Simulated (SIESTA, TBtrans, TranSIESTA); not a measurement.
# Green-function transport: CN in line between two Sb chains (relaxed at zero bias, lead layers held), part 3 of 5

Wanted: T(E) and the current-voltage curve of CN in line between two Sb chains (relaxed at zero bias, lead layers held). The current runs along the third cell vector; the first and last atoms are layers of the leads.

SIESTA 5.4.2, TranSIESTA 5.4.2 and TBtrans 5.4.2; PBE, numerical atomic orbitals (DZP), PseudoDojo norm-conserving files converted to PSML; Green functions with half-infinite leads (the session's first sound run).

So far, transmission at the Fermi level: step 5 (transmission at zero bias) 1.60. Also open channels of the lead: step 5 3.00.

**6. Self-consistent junction under bias, case first run, bias 0.1 V**

This step: PBE, numerical atomic orbitals (DZP), PseudoDojo norm-conserving files converted to PSML; open system by non-equilibrium Green functions (TranSIESTA 5.4.2).

The lower lead's level is set to +0.05 eV and the upper one's to -0.05 eV. The run starts from the density of the voltage before, since a large jump in bias often fails to converge.

DEV.fdf

```
SystemLabel DEV
NumberOfAtoms 12
NumberOfSpecies 3
%block ChemicalSpeciesLabel
  1 51 Sb
  2 6 C
  3 7 N
%endblock ChemicalSpeciesLabel
LatticeConstant 1.0 Ang
%block LatticeVectors
  9.000000 0.000000 0.000000
  0.000000 9.000000 0.000000
  0.000000 0.000000 29.845900
%endblock LatticeVectors
AtomicCoordinatesFormat Ang
%block AtomicCoordinatesAndAtomicSpecies
  4.500000 4.500000 1.375000 1
  4.500000 4.500000 4.125000 1
  4.500000 4.500000 6.875000 1
  4.500000 4.500000 9.496675 1
  4.500000 4.500000 12.264253 1
  4.500000 4.500000 14.324701 2
  4.500000 4.500000 15.529050 3
  4.500000 4.500000 17.646170 1
  4.500000 4.500000 20.341484 1
  4.500000 4.500000 22.970900 1
  4.500000 4.500000 25.720900 1
  4.500000 4.500000 28.470900 1
%endblock AtomicCoordinatesAndAtomicSpecies
XC.Functional GGA
XC.Authors PBE
PAO.BasisSize DZP
PAO.EnergyShift 0.01 Ry
PAO.SplitNorm 0.15
Mesh.Cutoff 300 Ry
ElectronicTemperature 300 K
Spin non-polarized
MaxSCFIterations 120
SCF.MustConverge true
SCF.DM.Tolerance 0.002
SCF.H.Tolerance 0.03 eV
TS.SCF.DM.Tolerance 0.0001
TS.SCF.H.Tolerance 3.675e-04 Ry
SCF.Mixer.Method Pulay
SCF.Mixer.Weight 0.1
SCF.Mixer.History 4
WriteMullikenPop 1
%block kgrid.MonkhorstPack
  1 0 0 0.0
  0 1 0 0.0
  0 0 6 0.0
%endblock kgrid.MonkhorstPack
%block TS.Elecs
  Left
  Right
%endblock TS.Elecs
%block TS.Elec.Left
  HS ELEC.TSHS
  DM-init bulk
  chemical-potential Left
  semi-inf-direction -A3
  electrode-position 1
  bulk true
  Eta 0.0001 eV
  Out-of-core true
  tbt.Out-of-core false
%endblock TS.Elec.Left
%block TS.Elec.Right
  HS ELEC.TSHS
  DM-init bulk
  chemical-potential Right
  semi-inf-direction +A3
  electrode-position end -1
  bulk true
  Eta 0.0001 eV
  Out-of-core true
  tbt.Out-of-core false
%endblock TS.Elec.Right
%block TS.ChemPots
  Left
  Right
%endblock TS.ChemPots
%block TS.ChemPot.Left
  mu V/2
  contour.eq
    begin
      C-Left
      T-Left
    end
%endblock TS.ChemPot.Left
%block TS.Contour.C-Left
  part circle
  from -50.0 eV + V/2 to -10 kT + V/2
  points 25
  method g-legendre
%endblock TS.Contour.C-Left
%block TS.Contour.T-Left
  part tail
  from prev to inf
  points 10
  method g-fermi
%endblock TS.Contour.T-Left
%block TS.ChemPot.Right
  mu -V/2
  contour.eq
    begin
      C-Right
      T-Right
    end
%endblock TS.ChemPot.Right
%block TS.Contour.C-Right
  part circle
  from -50.0 eV - V/2 to -10 kT - V/2
  points 25
  method g-legendre
%endblock TS.Contour.C-Right
%block TS.Contour.T-Right
  part tail
  from prev to inf
  points 10
  method g-fermi
%endblock TS.Contour.T-Right
TS.Elecs.Neglect.Principal true
TS.Contours.Eq.Pole 2.5 eV
%block TS.Contours.nEq
  neq
%endblock TS.Contours.nEq
%block TS.Contour.nEq.neq
  part line
  from -|V|/2 - 5 kT to |V|/2 + 5 kT
  delta 0.02 eV
  method mid-rule
%endblock TS.Contour.nEq.neq
SaveElectrostaticPotential true
DM.UseSaveDM true
SolutionMethod transiesta
TS.Voltage 0.1 eV
TS.SCF.dQ.Converge false
TS.Contours.nEq.Eta 0.005 eV
```

Started as:

```
$ OMP_NUM_THREADS=1 mpirun -n 4 siesta DEV.fdf > main.scf0.1.out
```

Log:

```text
[set-up: chosen lines alone; mixer, timer, moment and ruler lines and repeats of a warning are left out throughout]
                           *  WELCOME TO SIESTA  *
reinit: Reading from file DEV.fdf
reinit: System Label: DEV
Semicore shell(s) with 10 electrons included in the valence for Sb
# WARNING: This information might be incomplete!
siesta: System type = chain
initatomlists: Number of atoms, orbitals, and projectors:     12   206   196
redata: Spin configuration                          = none
redata: Mesh Cutoff                                 =   300.0000 Ry
redata: Max. number of SCF Iter                     =      120
Total number of electrons:   159.000000
siesta: k-grid: Number of k-points = 4
ts: Voltage                                         =    0.1000 Volts
ts: Electronic temperature                          =  300.000000 K
ts: Solution method                                 =    BTD
ts:           >> Electrodes <<
ts: >> Left
ts:   Semi-infinite direction for electrode         = negative wrt. E3
ts:   Chemical shift                                =    0.050000 eV
ts:   Electronic temperature                        =  300.000000 K
ts:   Bulk H, S in electrode region                 =    T
ts: >> Right
ts:   Semi-infinite direction for electrode         = positive wrt. E3
ts:   Chemical shift                                =   -0.050000 eV
ts:   Electronic temperature                        =  300.000000 K
ts:   Bulk H, S in electrode region                 =    T
ts:            >> Residual contour <<
ts:    Number of poles                              =   16
ts:    Number of poles                              =   16
ts:          >> Equilibrium contour <<
ts:         >> non-Equilibrium contour <<
 Left principal cell is perfect!
 Right principal cell is perfect!
Attempting to read DM, EDM from TSDE file... Succeeded...
                     *  WELCOME TO TRANSIESTA  *
InitMesh: MESH = 96 x 96 x 320 = 2949120
InitMesh: Mesh cutoff (required, used) =   300.000   314.456 Ry
[...]
transiesta: Charge distribution, target =    159.00000
Total charge                  [Q]  :    159.05967
Device                        [D]  :     67.92682
Left                          [E1] :    43.99616
Left                 / device [C1] :     1.08035
Right                         [E2] :    43.99616
Right                / device [C2] :     1.05635
Other                         [O]  :      1.00384
Excess charge                [dQ]  :  5.96747E-02
ts-q:         D        E1        C1        E2        C2         dQ
ts-q:    67.935    43.996     1.093    43.996     1.046  0.692E-01
[...]
iscf     Eharris(eV)        E_KS(eV)     FreeEng(eV)     dDmax    Ef(eV) dHmax(eV)
ts-scf:    1   -30688.073843   -30688.055447   -30688.055447  0.014410 -4.379738  0.359893
ts-q:    67.906    43.996     1.073    43.996     1.061  0.358E-01
ts-scf:    2   -30687.633392   -30687.864495   -30687.864495  0.018978 -4.379738  0.515428
ts-q:    67.934    43.996     1.083    43.996     1.055  0.689E-01
ts-scf:    3   -30688.258961   -30688.068529   -30688.068529  0.010152 -4.379738  0.070405
ts-q:    67.927    43.996     1.082    43.996     1.055  0.600E-01
ts-scf:    4   -30687.963642   -30688.016234   -30688.016234  0.000860 -4.379738  0.022575
ts-q:    67.926    43.996     1.081    43.996     1.056  0.597E-01
ts-scf:    5   -30688.009156   -30688.012714   -30688.012714  0.002025 -4.379738  0.003362
ts-q:    67.926    43.996     1.081    43.996     1.057  0.597E-01
ts-scf:    6   -30688.016145   -30688.014429   -30688.014429  0.000266 -4.379738  0.003233
ts-q:    67.926    43.996     1.081    43.996     1.057  0.598E-01
ts-scf:    7   -30688.017013   -30688.015720   -30688.015720  0.000093 -4.379738  0.002598
SCF Convergence by DM+H criterion
max |DM_out - DM_in|         :     0.0000929535
max |H_out - H_in|      (eV) :     0.0025982973
     Q(TS) - Q(dev)          :     0.0598003820
SCF cycle converged after 7 iterations
[...]
siesta: E_KS(eV) =           -25168.6202
[...]
Max    0.729004    constrained
[...]
Max    0.729004    constrained
[...]
transiesta: Charge distribution, target =    159.00000
Total charge                  [Q]  :    159.05980
Device                        [D]  :     67.92628
Left                          [E1] :    43.99616
Left                 / device [C1] :     1.08070
Right                         [E2] :    43.99616
Right                / device [C2] :     1.05666
Other                         [O]  :      1.00384
Excess charge                [dQ]  :  5.98004E-02
[...]
siesta: Final energy (eV):
siesta:  Band Struct. =   -3832.443662
siesta:       Kinetic =   14785.303346
siesta:       Hartree =   16751.626345
siesta:         Edftu =       0.000000
siesta:       Eso     =       0.000000
siesta:    Ext. field =       0.000000
siesta:         Exch. =   -5958.715409
siesta:         Corr. =    -358.440823
siesta:     Bulk bias =       0.000000
siesta:   Exch.-corr. =   -6317.156232
siesta:  Ion-electron =  -48206.269043
siesta:       Ion-ion =   -2182.124628
siesta:       Ekinion =       0.000000
siesta: D3 dispersion =       0.000000
siesta:         Total =  -25168.620212
ts:         E-dN  =       0.360654
ts:     Band Stru =   -1622.572907
ts:       Kinetic =    6098.822008
ts:      Ion-elec =  -45039.183214
ts:         Total =  -30688.015720
siesta:         Fermi =      -4.379738
siesta: Atomic forces (eV/Ang):
siesta:      1    0.000000   -0.000000   -0.083932
siesta:      2    0.000000    0.000000   -0.289244
siesta:      3   -0.000000    0.000000    0.406248
siesta:      4    0.000000   -0.000000   -0.729004
siesta:      5   -0.000000    0.000000   -0.142244
siesta:      6   -0.000000    0.000000    0.002595
siesta:      7    0.000000    0.000000    0.037586
siesta:      8    0.000000    0.000000    0.137441
siesta:      9    0.000000    0.000000    0.655696
siesta:     10    0.000000   -0.000000   -0.186732
siesta:     11    0.000000   -0.000000    0.222926
siesta:     12   -0.000000    0.000000   -0.038265
siesta: ----------------------------------------
siesta:    Tot   -0.000000    0.000000   -0.006928
[...]
WARNING: BASIS_ENTHALPY and BASIS_HARRIS_ENTHALPY files are deprecated. They will be removed in future releases.
[...]
Mulliken Atomic Populations:
Atom #   charge [q] valence [e]  Species
     1     0.000000   15.000000  Sb
     2     0.001950   14.998050  Sb
     3    -0.040382   15.040382  Sb
     4    -0.014333   15.014333  Sb
     5     0.048599   14.951401  Sb
     6    -0.385183    4.385183  C
     7     0.218885    4.781115  N
     8     0.182619   14.817381  Sb
     9    -0.045547   15.045547  Sb
    10    -0.027638   15.027638  Sb
    11     0.001229   14.998771  Sb
    12    -0.000000   15.000000  Sb
--------------------
 Total    -0.059800
[...]
dhscf: Vacuum level (max, mean) =    0.160022    0.030823 eV
[...]
Job completed
Job completed
```

It took 10 s on 4 MPI ranks of Arm Neoverse V1, shared host; peak memory 1.1 GiB.

This step gave:

- excess charge of the open region: 0.0598 e

Electrostatic, mean over the points within 1.5 Å of the atoms' projections. Potential energy less that at 0 V, bias 0.1 V against z:

```tsv
z (Å)	potential energy less that at 0 V, bias 0.1 V (eV)
0	0.0500
1	0.0480
2	0.0462
3	0.0445
4	0.0431
5	0.0423
6	0.0431
7	0.0481
8	0.0516
9	0.0269
10	0.0171
11	0.0128
12	0.0184
13	0.0240
14	0.0154
15	0.00343
16	-0.00487
17	-0.0229
18	-0.0200
19	-0.0208
20	-0.0105
21	-0.0284
22	-0.0502
23	-0.0485
24	-0.0435
25	-0.0426
26	-0.0435
27	-0.0450
28	-0.0468
29	-0.0487
```

The open region is not held to a fixed charge; it ends 0.060 electron over neutrality, which can shift levels. Over a third of the bias falls in the electrode layers or within 2 Å of them; a longer scattering region was not tried.

**7. Transmission and current under bias, case first run, bias 0.1 V**

This step: PBE, numerical atomic orbitals (DZP), PseudoDojo norm-conserving files converted to PSML; open system by non-equilibrium Green functions (TBtrans 5.4.2).

The transmission is formed anew from the Hamiltonian under bias, and the current is its integral weighted by the difference of the leads' Fermi functions.

TBT.fdf

```
TS.Voltage 0.1 eV
%block TBT.k
  1 0 0 0.0
  0 1 0 0.0
  0 0 1 0.0
%endblock TBT.k
%block TBT.Contour.line
  from -2.0125 eV to 2.0125 eV
  delta 0.025 eV
  method mid-rule
%endblock TBT.Contour.line
TBT.T.Bulk true
TBT.DOS.Gf true
TBT.T.Eig 3
TBT.Elecs.Eta 0.0001 eV
TBT.DOS.A true
TBT.Current.Orb true
%include DEV.fdf
```

Started as:

```
$ OMP_NUM_THREADS=1 mpirun -n 4 tbtrans TBT.fdf > main.tbt0.1.out
```

Log:

```text
[set-up: chosen lines alone; mixer, timer, moment and ruler lines and repeats of a warning are left out throughout]
                           *  WELCOME TO TBtrans  *
reinit: Reading from file TBT.fdf
reinit: System Label: DEV
tbt: Number of transport k-points = 1
tbt: Electronic temperature (reference)             =  300.0000 K
tbt: Voltage                                        =    0.1000 Volts
tbt:           >> Electrodes <<
tbt: >> Left
tbt:   Chemical shift                               =    0.050000 eV
tbt:   Electronic temperature                       =  300.000000 K
tbt:   Electrode self-energy imaginary Eta          =  0.1000E-03 eV
tbt: >> Right
tbt:   Chemical shift                               =   -0.050000 eV
tbt:   Electronic temperature                       =  300.000000 K
tbt:   Electrode self-energy imaginary Eta          =  0.1000E-03 eV
ts:              >> TBtrans contour <<
 Left principal cell is perfect!
 Right principal cell is perfect!
Region (6): [A]-device
  [ 4 -- 9 ]
  [ 1 -- 3 ]
  [ 4 -- 5 ]
  [ 10 -- 12 ]
  [ 8 -- 9 ]
Region (3): [TRI] device region
tbt: [memory] sum of electrode and sparse: 877.656 kB
tbt: Estimated file size of DEV.TBT.nc: 4.684 MB
[...]
Currents (ensure entire Fermi function window):
Left -> Right, V [V] / I [A]: 0.100000     V / 0.623113E-05 A
Left -> Right, V [V] / P [W]: 0.100000     V / -.318745E-06 W
```

Wall time 1.7 s (4 MPI ranks); peak memory 0.18 GiB.

Numbers from this step:

```yaml
transmission_at_the_fermi_level: 1.612
current: 1.25e-5 A, both spins
```

One spin; bias 0.1 V. Table of transmission by energy, zero at the mean Fermi level:

```tsv
energy (eV)	transmission
-2.000	0.113
-1.800	0.114
-1.600	0.113
-1.400	0.467
-1.200	0.527
-1.000	0.710
-0.800	1.01
-0.600	1.35
-0.400	1.60
-0.200	1.68
0.000	1.61
0.200	1.45
0.400	1.25
0.600	1.08
0.800	0.944
1.000	0.864
1.200	0.833
1.400	0.854
1.600	0.934
1.800	1.09
1.900	1.17
2.000	0.0595
```

The current is 12.5 μA for both spins, so I/V is 1.61 G0. TBtrans prints one spin, half of that. By hand: Landauer's sum over the window from -0.05 to 0.05 eV: T at five even points is 1.64, 1.63, 1.61, 1.60, 1.58, Simpson's rule gives a mean of 1.61, and I ≈ 77.48 µS × 1.61 × 0.1 V = 12.5 μA, with sharp Fermi edges.

**8. Self-consistent junction under bias, case first run, bias 0.2 V**

This step: PBE, numerical atomic orbitals (DZP), PseudoDojo norm-conserving files converted to PSML; open system by non-equilibrium Green functions (TranSIESTA 5.4.2).

The bias moves on to 0.2 V from the last converged density.

Edit DEV.fdf of step 6 so:

```diff
@@ -136,3 +136,3 @@
 SolutionMethod transiesta
-TS.Voltage 0.1 eV
+TS.Voltage 0.2 eV
 TS.SCF.dQ.Converge false
```

Started as:

```
$ OMP_NUM_THREADS=1 mpirun -n 4 siesta DEV.fdf > main.scf0.2.out
```

Log:

```text
[...]
initatomlists: Number of atoms, orbitals, and projectors:     12   206   196
siesta: k-grid: Number of k-points = 4
ts: Voltage                                         =    0.2000 Volts
Attempting to read DM, EDM from TSDE file... Succeeded...
InitMesh: MESH = 96 x 96 x 320 = 2949120
[...]
iscf     Eharris(eV)        E_KS(eV)     FreeEng(eV)     dDmax    Ef(eV) dHmax(eV)
[...]
ts-scf:    4   -30687.944664   -30688.002862   -30688.002862  0.000891 -4.379738  0.022447
ts-q:    67.926    43.996     1.081    43.996     1.057  0.599E-01
[...]
ts-q:    67.926    43.996     1.081    43.996     1.057  0.600E-01
ts-scf:    7   -30687.999979   -30687.998857   -30687.998857  0.000073 -4.379738  0.002371
[...]
SCF Convergence by DM+H criterion
max |DM_out - DM_in|         :     0.0000725319
max |H_out - H_in|      (eV) :     0.0023705248
     Q(TS) - Q(dev)          :     0.0600212507
SCF cycle converged after 7 iterations
Total charge                  [Q]  :    159.06002
Excess charge                [dQ]  :  6.00213E-02
siesta:         Total =  -25168.603349
siesta:         Fermi =      -4.379738
dhscf: Vacuum level (max, mean) =    0.199166    0.031386 eV
Job completed
```

The job ended after 10 s (4 MPI ranks; peak memory 1.1 GiB).

Electrostatic, mean over the points within 1.5 Å of the atoms' projections. Potential energy less that at 0 V, bias 0.2 V against z:

z (Å), potential energy less that at 0 V, bias 0.2 V (eV) and a bar from the least value:
```
        0      0.100 ##############################
        1      0.096 #############################
        2      0.093 ############################
        3      0.089 ############################
        4      0.086 ############################
        5      0.085 ###########################
        6      0.087 ############################
        7      0.097 #############################
        8      0.103 ##############################
        9      0.055 #######################
       10      0.035 ####################
       11      0.026 ###################
       12      0.038 ####################
       13      0.046 ######################
       14      0.029 ###################
       15      0.007 ################
       16     -0.011 #############
       17     -0.046 ########
       18     -0.039 #########
       19     -0.041 #########
       20     -0.023 ###########
       21     -0.058 ######
       22     -0.100 
       23     -0.096 
       24     -0.087 ##
       25     -0.086 ##
       26     -0.087 ##
       27     -0.090 #
       28     -0.094 #
       29     -0.097
```

The open region is not held to a fixed charge; it ends 0.06 electron over neutrality, which can shift levels. Over a third of the bias falls in the electrode layers or within 2 Å of them; a longer scattering region was not tried.

**9. Transmission and current under bias, case first run, bias 0.2 V**

This step: PBE, numerical atomic orbitals (DZP), PseudoDojo norm-conserving files converted to PSML; open system by non-equilibrium Green functions (TBtrans 5.4.2).

Edit TBT.fdf of step 7 so:

```diff
@@ -1,2 +1,2 @@
-TS.Voltage 0.1 eV
+TS.Voltage 0.2 eV
 %block TBT.k
```

Started as:

```
$ OMP_NUM_THREADS=1 mpirun -n 4 tbtrans TBT.fdf > main.tbt0.2.out
```

Log:

```text
[set-up: chosen lines alone; mixer, timer, moment and ruler lines and repeats of a warning are left out throughout]
                           *  WELCOME TO TBtrans  *
reinit: Reading from file TBT.fdf
reinit: System Label: DEV
tbt: Number of transport k-points = 1
tbt: Electronic temperature (reference)             =  300.0000 K
tbt: Voltage                                        =    0.2000 Volts
tbt:           >> Electrodes <<
tbt: >> Left
tbt:   Chemical shift                               =    0.100000 eV
tbt:   Electronic temperature                       =  300.000000 K
[...]
tbt:   Chemical shift                               =   -0.100000 eV
tbt:   Electronic temperature                       =  300.000000 K
tbt:   Electrode self-energy imaginary Eta          =  0.1000E-03 eV
ts:              >> TBtrans contour <<
 Left principal cell is perfect!
 Right principal cell is perfect!
Region (6): [A]-device
  [ 4 -- 9 ]
  [ 1 -- 3 ]
  [ 4 -- 5 ]
  [ 10 -- 12 ]
  [ 8 -- 9 ]
Region (3): [TRI] device region
tbt: [memory] sum of electrode and sparse: 877.656 kB
tbt: Estimated file size of DEV.TBT.nc: 4.684 MB
[...]
Currents (ensure entire Fermi function window):
Left -> Right, V [V] / I [A]: 0.200000     V / 0.124982E-04 A
Left -> Right, V [V] / P [W]: 0.200000     V / -.127534E-05 W
```

Run time: 1.6 s. Hardware: 4 MPI ranks; peak memory 0.19 GiB.

One spin; bias 0.2 V. Table of transmission by energy, zero at the mean Fermi level:

energy (eV), transmission and a bar:
```
   -2.000       0.11 #
   -1.800       0.11 #
   -1.600       0.11 #
   -1.500       0.65 ###########
   -1.400       0.50 ########
   -1.200       0.54 #########
   -1.000       0.71 ############
   -0.800       1.00 #################
   -0.600       1.34 ########################
   -0.400       1.59 ############################
   -0.200       1.68 ##############################
    0.000       1.62 #############################
    0.200       1.46 ##########################
    0.400       1.26 ######################
    0.600       1.07 ###################
    0.800       0.94 ################
    1.000       0.86 ###############
    1.200       0.83 ##############
    1.400       0.86 ###############
    1.600       0.96 #################
    1.800       1.18 #####################
    1.850       1.25 ######################
    2.000       0.06
```

The current is 25.0 μA for both spins, so I/V is 1.61 G0. TBtrans prints one spin, half of that.

(Part 3 of 5 ends here.)

[Logs are printed without paths, hosts, clocks, repeated set-up lines and the standing remarks that a program may print on its own settings, such as how far it seeks lower states.]

[Hosts, paths, dates, database ids (printed as entryN), source tags and the programs' standing remarks are cut or masked in the printed files.]

[The hand estimate by Mott's formula is printed only where it lies within 25 % of the full integral.]
